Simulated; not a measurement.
# Quasiparticle gap of H6PbCNCl3 (Pm)

Wanted: the gap of H6PbCNCl3 (Pm) with a many-body correction, and the time that it takes.

Calculated with an electronic-structure code; r2SCAN, then G0W0 on it, plane waves, PAW.

### Step 1. Set-up

Symmetry: Pm, No. 6, monoclinic system. The conventional cell has a = 5.753 Å, b = 5.765 Å, c = 5.855 Å, α = 90.00°, β = 90.03°, γ = 90.00°. H has 1 C at 1.09 Å nearest. Nearest to H lie 1 C at 1.09 Å. H has 1 N at 1.04 Å nearest. Nearest to Pb lie 6 Cl at 2.88 to 2.99 Å. Nearest to C lie 3 H at 1.09 Å and 1 N at 1.49 Å. Farther neighbours and most contacts between anions are not listed.

The cell and positions are those that the Materials Project relaxed with its own functionals (PBE, PBE+U or r2SCAN), kept fixed. Spin-orbit coupling is left out unless a step names it. The default PAW set here is soft_2. Its files were made with PBE.

### Step 2. The r2SCAN band structure

Levels along a band path and on the mesh show where this functional puts the band edges.

This step: DFT, r2SCAN, plane waves, PAW.

input.yaml

```yaml
crystal:
  lattice:
    - [5.752832, 0.0, 0.0]
    - [0.0, 5.764671, 0.0]
    - [-0.002604, 0.0, 5.855201]
  atoms:
    - { symbol: H, position: [0.879476, 0.5, 0.790423] }
    - { symbol: H, position: [0.813252, 0.344072, 0.047387] }
    - { symbol: H, position: [0.813252, 0.655928, 0.047387] }
    - { symbol: H, position: [0.229661, 0.354316, 0.978538] }
    - { symbol: H, position: [0.229661, 0.645684, 0.978538] }
    - { symbol: H, position: [0.170957, 0.5, 0.216412] }
    - { symbol: Pb, position: [0.473988, 0.0, 0.483874] }
    - { symbol: C, position: [0.894268, 0.5, 0.976848] }
    - { symbol: "N", position: [0.144932, 0.5, 0.040731] }
    - { symbol: Cl, position: [0.427891, 0.0, 0.975558] }
    - { symbol: Cl, position: [0.429192, 0.5, 0.520036] }
    - { symbol: Cl, position: [0.971826, 0.0, 0.43966] }
kpoints:
  mp_grid: { grid: [4, 4, 4] }
  band_path:
    path:
      - [0.0, 0.0, 0.0]
      - [0.0, 0.5, 0.0]
      - [0.0, 0.5, 0.5]
      - [0.0, 0.0, 0.5]
      - [0.0, 0.0, 0.0]
      - [-0.5, 0.0, 0.5]
      - [-0.5, 0.5, 0.5]
      - [0.0, 0.5, 0.0]
      - [-0.5, 0.5, 0.0]
      - [-0.5, 0.0, 0.0]
      - [0.0, 0.0, 0.0]
    npoints: 10
hamiltonian:
  xc: r2scan
scf:
  occupations: { method: fermi_dirac, width: 0.02 }
  n_extra_bands: 8
output:
  eigenvalues: true
  write_density: true
  write_potential: true
  elf: true
  volumetric_format: npy
```

The run is started by

```console
$ dft run input.yaml --threads 3 --pin off --max-ram 92160MiB --backend cuda --events-out ev --progress --plain --runs-dir out --devices 1 --max-vram 13GiB
```

Numbers of over 12 decimals in the logs are rounded to 6 here.

The program printed:

```text
scf.n_extra_bands = 8 over 25 filled bands (N_el = 50.0): the run solves 33 bands
GPUs: using 1 of 1 available (devices: 1).
Engine: dft, x86_64-unknown-linux-gnu
Pseudopotentials: kind: paw
Pseudopotential: H, paw, valence charge 1, recommended cutoff 500 eV (meta_gga), H.paw
Pseudopotential: Pb, paw, valence charge 14, recommended cutoff 500 eV (meta_gga), Pb.paw
Pseudopotential: C, paw, valence charge 4, recommended cutoff 500 eV (meta_gga), C.paw
Pseudopotential: N, paw, valence charge 5, recommended cutoff 500 eV (meta_gga), N.paw
Pseudopotential: Cl, paw, valence charge 7, recommended cutoff 500 eV (meta_gga), Cl.paw
Functional definition: r2SCAN
  parameter k0 = 0.174
  parameter k1 = 0.065
  parameter a1 = 4.9479
  exchange = r2scan_x(k0 = k0, k1 = k1, a1 = a1)
  correlation = r2scan_c
device memory: the entry about to start is reckoned to put 3.5 GiB on a device that reports 43.1 GiB free (of which the cap on the GPU budget leaves the run 13.0 GiB)
GPU FFT provider: cuFFT
GPU libraries: cuBLAS 13.8.2, cuFFT 12.4.0, cuSOLVER 12.3.4
Crystal: 12 atoms, lattice volume = 194.177 Å³
Basis set: ecut = 500 eV, 4961 PW (Γ), exchange–correlation on 180×180×180 points (64 copies of the dense FFT grid, shifted against one another)
Bands: 33, of which v1, the nominal top of the filled ones, is band 25 counted from 1 (24 counted from 0)
Symmetry: 2 space group operations
Space group: Pm (ITA 6), of the structure as read, at distance tolerance 5.8e-5 Å
k-points: 30 of 64 (time reversal used)
Non-local potential: H, projectors of the file, l = 0: 2, l = 1: 1
Non-local potential: Pb, projectors of the file, l = 0: 2, l = 1: 2, l = 2: 2, l = 3: 2
Non-local potential: C, projectors of the file, l = 0: 2, l = 1: 2, l = 2: 1
Non-local potential: N, projectors of the file, l = 0: 2, l = 1: 2, l = 2: 1
Non-local potential: Cl, projectors of the file, l = 0: 2, l = 1: 2, l = 2: 2
PAW form: soft (Blöchl's): semilocal exchange-correlation on the pseudo side does not see the compensation charge
PAW frozen core: Pb, regenerated for the run's functional (the file was generated under x = pbe(κ = 0.804, μ = 0.219515), c = pbe(β = 0.066725))
PAW frozen core: C, regenerated for the run's functional (the file was generated under x = pbe(κ = 0.804, μ = 0.219515), c = pbe(β = 0.066725))
PAW frozen core: N, regenerated for the run's functional (the file was generated under x = pbe(κ = 0.804, μ = 0.219515), c = pbe(β = 0.066725))
PAW frozen core: Cl, regenerated for the run's functional (the file was generated under x = pbe(κ = 0.804, μ = 0.219515), c = pbe(β = 0.066725))
PAW one-centre angular grid: H, 302 points (default); XC on 160 Gauss nodes
PAW one-centre angular grid: Pb, 590 points (default); XC on 160 Gauss nodes
PAW one-centre angular grid: C, 302 points (default); XC on 239 of its mesh's 2573 points in the sphere
PAW one-centre angular grid: N, 302 points (default); XC on 160 Gauss nodes
PAW one-centre angular grid: Cl, 302 points (default); XC on 160 Gauss nodes
Initial density: superposition of atomic densities (neutral atoms: chi_scale 0, normalization atom), corrected by the library's trained network
Initial wavefunctions: pseudopotential atomic-orbital guess
GPU buffer pool allocated for 91125 grid points (all kernels)
GPU transforms: local potential and band sums: pruned to the plane-wave sphere, on 45×45×45
Functional: x = r2scan, c = r2scan; τ floored in thin density (d = 2e-4 eV/Å³)
SCF iter   1: F=—  HF=-15911.957719 eV  |F-HF|=—  |Δ(HF+E_count)|=         —  Δρ=4.74e-3  dr2=2.67e-2  dr2_τ=4.44e-1  ethr=1.77e-3  ⟨swp⟩=9.2  Hψ=5736  notcnv=0
preconditioner: auto → Resta (q_TF=auto, 2.176 Å⁻¹)  ε∞=2.6  [insulator: Δε(μ)=2.941 eV  Ē_g=14.612 eV  σ=0.020 eV  W_gap=1.00  n_scr=28 (ndim 8)  ℏωp=18.5 eV  f_vac=0.116  D(μ)=0.00/eV (n_scr^D=0)  ε∞_Penn≈2.6]
SCF iter   2: F=—  HF=-15911.783205 eV  |F-HF|=—  |Δ(HF+E_count)|=   1.75e-1  Δρ=2.52e-3  dr2=8.27e-3  dr2_τ=3.44e-4  ethr=5.35e-5  ⟨swp⟩=3.0  Hψ=2178  notcnv=0  defer=120
SCF iter   3: F=—  HF=-15911.780845 eV  |F-HF|=—  |Δ(HF+E_count)|=   2.36e-3  Δρ=6.15e-4  dr2=6.95e-4  dr2_τ=1.31e-4  ethr=1.65e-5  ⟨swp⟩=2.1  Hψ=1472  notcnv=0  defer=120
SCF iter   4: F=—  HF=-15911.780819 eV  |F-HF|=—  |Δ(HF+E_count)|=   2.60e-5  Δρ=1.37e-4  dr2=4.65e-5  dr2_τ=8.09e-6  ethr=1.39e-6  ⟨swp⟩=2.4  Hψ=1659  notcnv=0  defer=120
SCF iter   5: F=—  HF=-15911.780856 eV  |F-HF|=—  |Δ(HF+E_count)|=   3.72e-5  Δρ=4.03e-5  dr2=4.95e-6  dr2_τ=2.60e-7  ethr=9.31e-8  ⟨swp⟩=2.0  Hψ=1470  notcnv=0  defer=120
SCF iter   6: F=—  HF=-15911.780860 eV  |F-HF|=—  |Δ(HF+E_count)|=   3.80e-6  Δρ=1.77e-5  dr2=7.84e-7  dr2_τ=8.65e-8  ethr=9.90e-9  ⟨swp⟩=2.0  Hψ=1620  notcnv=0  defer=120
SCF iter   7: F=—  HF=-15911.780860 eV  |F-HF|=—  |Δ(HF+E_count)|=   1.82e-7  Δρ=7.17e-6  dr2=1.03e-7  dr2_τ=1.42e-8  ethr=1.57e-9  ⟨swp⟩=2.0  Hψ=1597  notcnv=0  defer=120
SCF iter   8: F=-15911.780860 eV  HF=-15911.780860 eV  |F-HF|=6.01e-9  |Δ(HF+E_count)|=   2.78e-8  Δρ=1.31e-6  dr2=4.52e-9  dr2_τ=2.53e-10  ethr=2.00e-10  ⟨swp⟩=10.1  Hψ=3590  notcnv=0
SCF 1 converged in 8 iterations: F = -15911.780860 eV  dr2 = 4.52e-9
  greatest PAW one-centre occupation: 0.982 electrons in one spin orbital (limit 2), on the Pb atom at site 6 (counted from 0), in its partial waves of l = 2
device memory: the entry about to start is reckoned to put 2.7 GiB on a device that reports 44.8 GiB free (of which the cap on the GPU budget leaves the run 13.0 GiB)
NSCF: frozen V_eff on 101 k-points
SCF converged after 8 iterations
Free energy (F): -15911.780860 eV
Harris-Foulkes:  -15911.780860 eV  (|F-HF|=6.01e-9)
Internal energy: -15911.780860 eV  (E = F + TS)
E sigma→0 (E₀):  -15911.780860 eV
Fermi energy:    2.910858 eV
--- Per-component energies (eV) ---
  E_band       = -370.413268
  E_kinetic    = 1071.263676
  E_local      = -3122.848806  (includes V_loc(G=0)·N_el)
  E_nonlocal   = 517.740983
  E_hartree    = 1123.363727
  E_xc         = -680.538128
  E_vxc        = -774.936344  (∫ρ·V_xc dr)
  E_paw        = -12662.990933  (= ΣΔE_a)
  E_vpaw       = -353.890955  (= ΣTr[D̂ρ^β])
  E_aug_tail   = -0.002660  (compensation charges beyond the density's cutoff)
  E_vtau       = 45.533323  (kinetic-family band-sum trace: ∫τ·v_τ [+ j·A + Jᵃ·Aᵃ] dr)
  E_ewald      = -2158.270663
  E_core_change = 0.501944  (= ΣΔE_core)
  E_smearing   = -0.000000  (= −TS)
  E_closure    = -0.000000  (closes the sum)
  Σ components = -15911.780860   (vs F -15911.780860, Δ=0.00e0)
--- Band table (eV; the first three rows and the last of 30) ---
  k-point 0: bands = [... 21 lower, -0.5488, -0.4153, -0.0849, -0.0561, 6.3396, 7.3415, 7.5292, 7.9625, ... 4 higher]
  k-point 1: bands = [... 21 lower, -0.5337, -0.3814, -0.0924, -0.0457, 6.2089, 6.7991, 7.3491, 7.8583, ... 4 higher]
  k-point 2: bands = [... 21 lower, -0.3666, -0.3448, -0.1002, 0.0992, 5.0888, 7.2275, 7.4221, 7.7257, ... 4 higher]
  k-point 29: bands = [... 21 lower, -0.3908, 0.0818, 0.0932, 1.4383, 4.3876, 4.4168, 4.6459, 7.7704, ... 4 higher]
```

Wall time 6.6 s (1 × NVIDIA H100 80GB HBM3 (shared by 6 runs) with 3 threads of AMD EPYC 7R13 (Zen 3), shared host); peak memory 1.3 GiB; 9.2 s of CPU time.

Reading the cycles: dr2 is the Hartree energy of the density residual (eV), the measure of convergence; HF is the Harris–Foulkes estimate of the energy, which meets the free energy F at convergence.

This step gave:

```yaml
filled_bands: 25
gap: 2.943 eV
valence_top_at: E
conduction_bottom_at: k = (-0.500, 0.450, 0.500)
least_direct_gap: 2.949 eV
```

Over mesh and path the gap is 2.943 eV, from k = (-0.500, 0.500, 0.500) to k = (-0.500, 0.450, 0.500). The least direct gap found is 2.949 eV, at k = (-0.500, 0.500, 0.500). On the 4×4×4 mesh alone the same run gives 2.949 eV, so that mesh misses an edge of r2SCAN: 2.949 − 2.943 = +0.006 eV.

The electronic bands at the labelled points (eV, zero at the top of the highest nominally filled band):

| point | band 22 | band 23 | band 24 | band 25 | band 26 | band 27 | band 28 | band 29 |
| --- | --- | --- | --- | --- | --- | --- | --- | --- |
| Γ | -1.99 | -1.85 | -1.52 | -1.49 | 4.90 | 5.90 | 6.09 | 6.52 |
| halfway | -1.96 | -1.86 | -1.54 | -1.48 | 4.89 | 5.45 | 5.70 | 6.44 |
| Z | -1.86 | -1.69 | -1.52 | -1.29 | 3.79 | 5.54 | 6.15 | 6.31 |
| halfway | -1.95 | -1.67 | -1.58 | -1.10 | 3.59 | 4.47 | 5.95 | 6.52 |
| D | -1.85 | -1.66 | -1.66 | -0.75 | 3.31 | 3.40 | 5.82 | 6.71 |
| halfway | -1.90 | -1.76 | -1.58 | -1.15 | 3.44 | 4.65 | 5.95 | 6.49 |
| B | -1.80 | -1.78 | -1.54 | -1.34 | 3.65 | 5.79 | 5.98 | 6.29 |
| halfway | -1.97 | -1.82 | -1.53 | -1.48 | 4.77 | 5.36 | 5.91 | 6.42 |
| Γ | -1.99 | -1.85 | -1.52 | -1.49 | 4.90 | 5.90 | 6.09 | 6.52 |
| halfway | -2.00 | -1.66 | -1.58 | -1.36 | 4.41 | 5.18 | 5.72 | 5.85 |
| A | -2.00 | -1.66 | -1.35 | -0.52 | 3.29 | 3.53 | 5.44 | 6.11 |
| halfway | -1.87 | -1.49 | -1.35 | -0.37 | 3.10 | 3.29 | 4.38 | 6.44 |
| E | -1.83 | -1.36 | -1.35 | 0.00 | 2.95 | 2.98 | 3.21 | 6.33 |
| halfway | -1.94 | -1.51 | -1.50 | -0.87 | 3.38 | 4.10 | 4.97 | 6.60 |
| Z | -1.86 | -1.69 | -1.52 | -1.29 | 3.79 | 5.54 | 6.15 | 6.31 |
| halfway | -1.93 | -1.59 | -1.50 | -1.04 | 3.57 | 4.79 | 5.55 | 6.42 |
| C2 | -1.99 | -1.66 | -1.34 | -0.40 | 3.36 | 3.51 | 5.37 | 6.30 |
| halfway | -1.92 | -1.65 | -1.45 | -0.78 | 3.62 | 4.59 | 5.50 | 5.80 |
| Y2 | -1.88 | -1.63 | -1.60 | -0.93 | 3.83 | 5.20 | 5.73 | 5.74 |
| halfway | -1.93 | -1.69 | -1.57 | -1.51 | 4.91 | 5.41 | 5.83 | 5.89 |
| Γ | -1.99 | -1.85 | -1.52 | -1.49 | 4.90 | 5.90 | 6.09 | 6.52 |

Electrostatic potential energy in the ac plane at fractional y = 0.500, with atoms of H and C and N and Cl within 0.2 Å of it. With pseudopotentials it is smooth inside the atoms' cores, unlike the true potential.

Ten even steps from '_' (-52 eV) to '@' (7 eV), each cell a mean:
```
**++--++%%@@@@@@@@@@@@@@##..____
%%%%%%%%@@@@@@@@@@@@@@@@%%++--++
@@@@@@@@@@@@@@@@@@@@@@@@@@**--##
@@@@@@@@@@@@@@@@@@@@@@@@@@**--##
@@@@@@@@@@@@@@@@@@@@@@@@@@%%%%@@
@@@@@@@@@@##++++##@@@@@@@@@@@@@@
@@@@@@@@%%==..__--##@@@@@@@@@@@@
@@@@@@@@%%--____::##@@@@@@@@@@@@
@@@@@@@@%%++....--%%@@@@@@@@@@@@
@@@@@@@@@@%%****##@@@@@@@@@@@@@@
@@@@@@%%@@@@@@@@@@@@@@@@@@@@@@@@
@@%%++++%%@@@@@@@@@@@@@@@@@@@@@@
@@%%--::%%@@@@@@@@@@@@@@@@@@@@@@
%%**--==%%@@@@@@@@@@@@@@@@@@%%%%
##::__..**@@@@@@@@@@@@@@%%##++**
++..____**@@@@@@@@@@@@@@##::__..
```
Columns run along a (5.8 Å; values clipped at the 3rd and 97th percentile), rows up along c (5.9 Å). Atoms in or near the plane, at fractional coordinates: H at (0.88, 0.79), H at (0.17, 0.22), C at (0.89, 0.98), N at (0.14, 0.04), Cl at (0.43, 0.52).

Valence density in the ac plane at fractional y = 0.500, with atoms of H and C and N and Cl within 0.2 Å of it. It is the smooth field of the valence electrons, not physical close to the nuclei.

Ten even steps from '_' (0.0 e/Å³) to '@' (3.5 e/Å³), each cell a mean:
```
--==++==..______________..--++==
........________________..--++--
__________________________--++::
__________________________..--..
____________....________________
__________::----::..____________
________..========::____________
________..==::..==::____________
________..--======::____________
__________..----::______________
________________________________
____....________________________
__..==--..______________________
..--**++..______________________
--##@@##::______________..::::::
==%%@@%%--______________..======
```
Columns run along a (5.8 Å), rows up along c (5.9 Å). Atoms in or near the plane, at fractional coordinates: H at (0.88, 0.79), H at (0.17, 0.22), C at (0.89, 0.98), N at (0.14, 0.04), Cl at (0.43, 0.52).

(Part 1 of 3 ends here.)

[Paths, hosts, dates, memory and timing lines, banners, echoed tables and standing remarks are left out of the program output.]

[Logs are printed without paths, hosts, clocks, repeated set-up lines and the standing remarks that a program may print on its own settings, such as how far it seeks lower states.]

[Runs of the session that timed out or met a known fault of the program may be left out.]

[Cells called generated may have been cut or substituted from an entry of the Crystallography Open Database or the Materials Project.]

[Hosts, paths, dates, database ids (printed as entryN), source tags and the programs' standing remarks are cut or masked in the printed files.]

[Where an RPA ε∞ is given, it is that of the G0W0 mesh and is not shown converged in it. Names of k-points follow the symmetry that the program found, which can be lower than the space group named. Band edges on a path are those of the sampled points; other points can move an edge, and change direct to indirect where valleys lie close.]

[Hybrid gaps are those of their k-mesh and are not shown converged in it.]
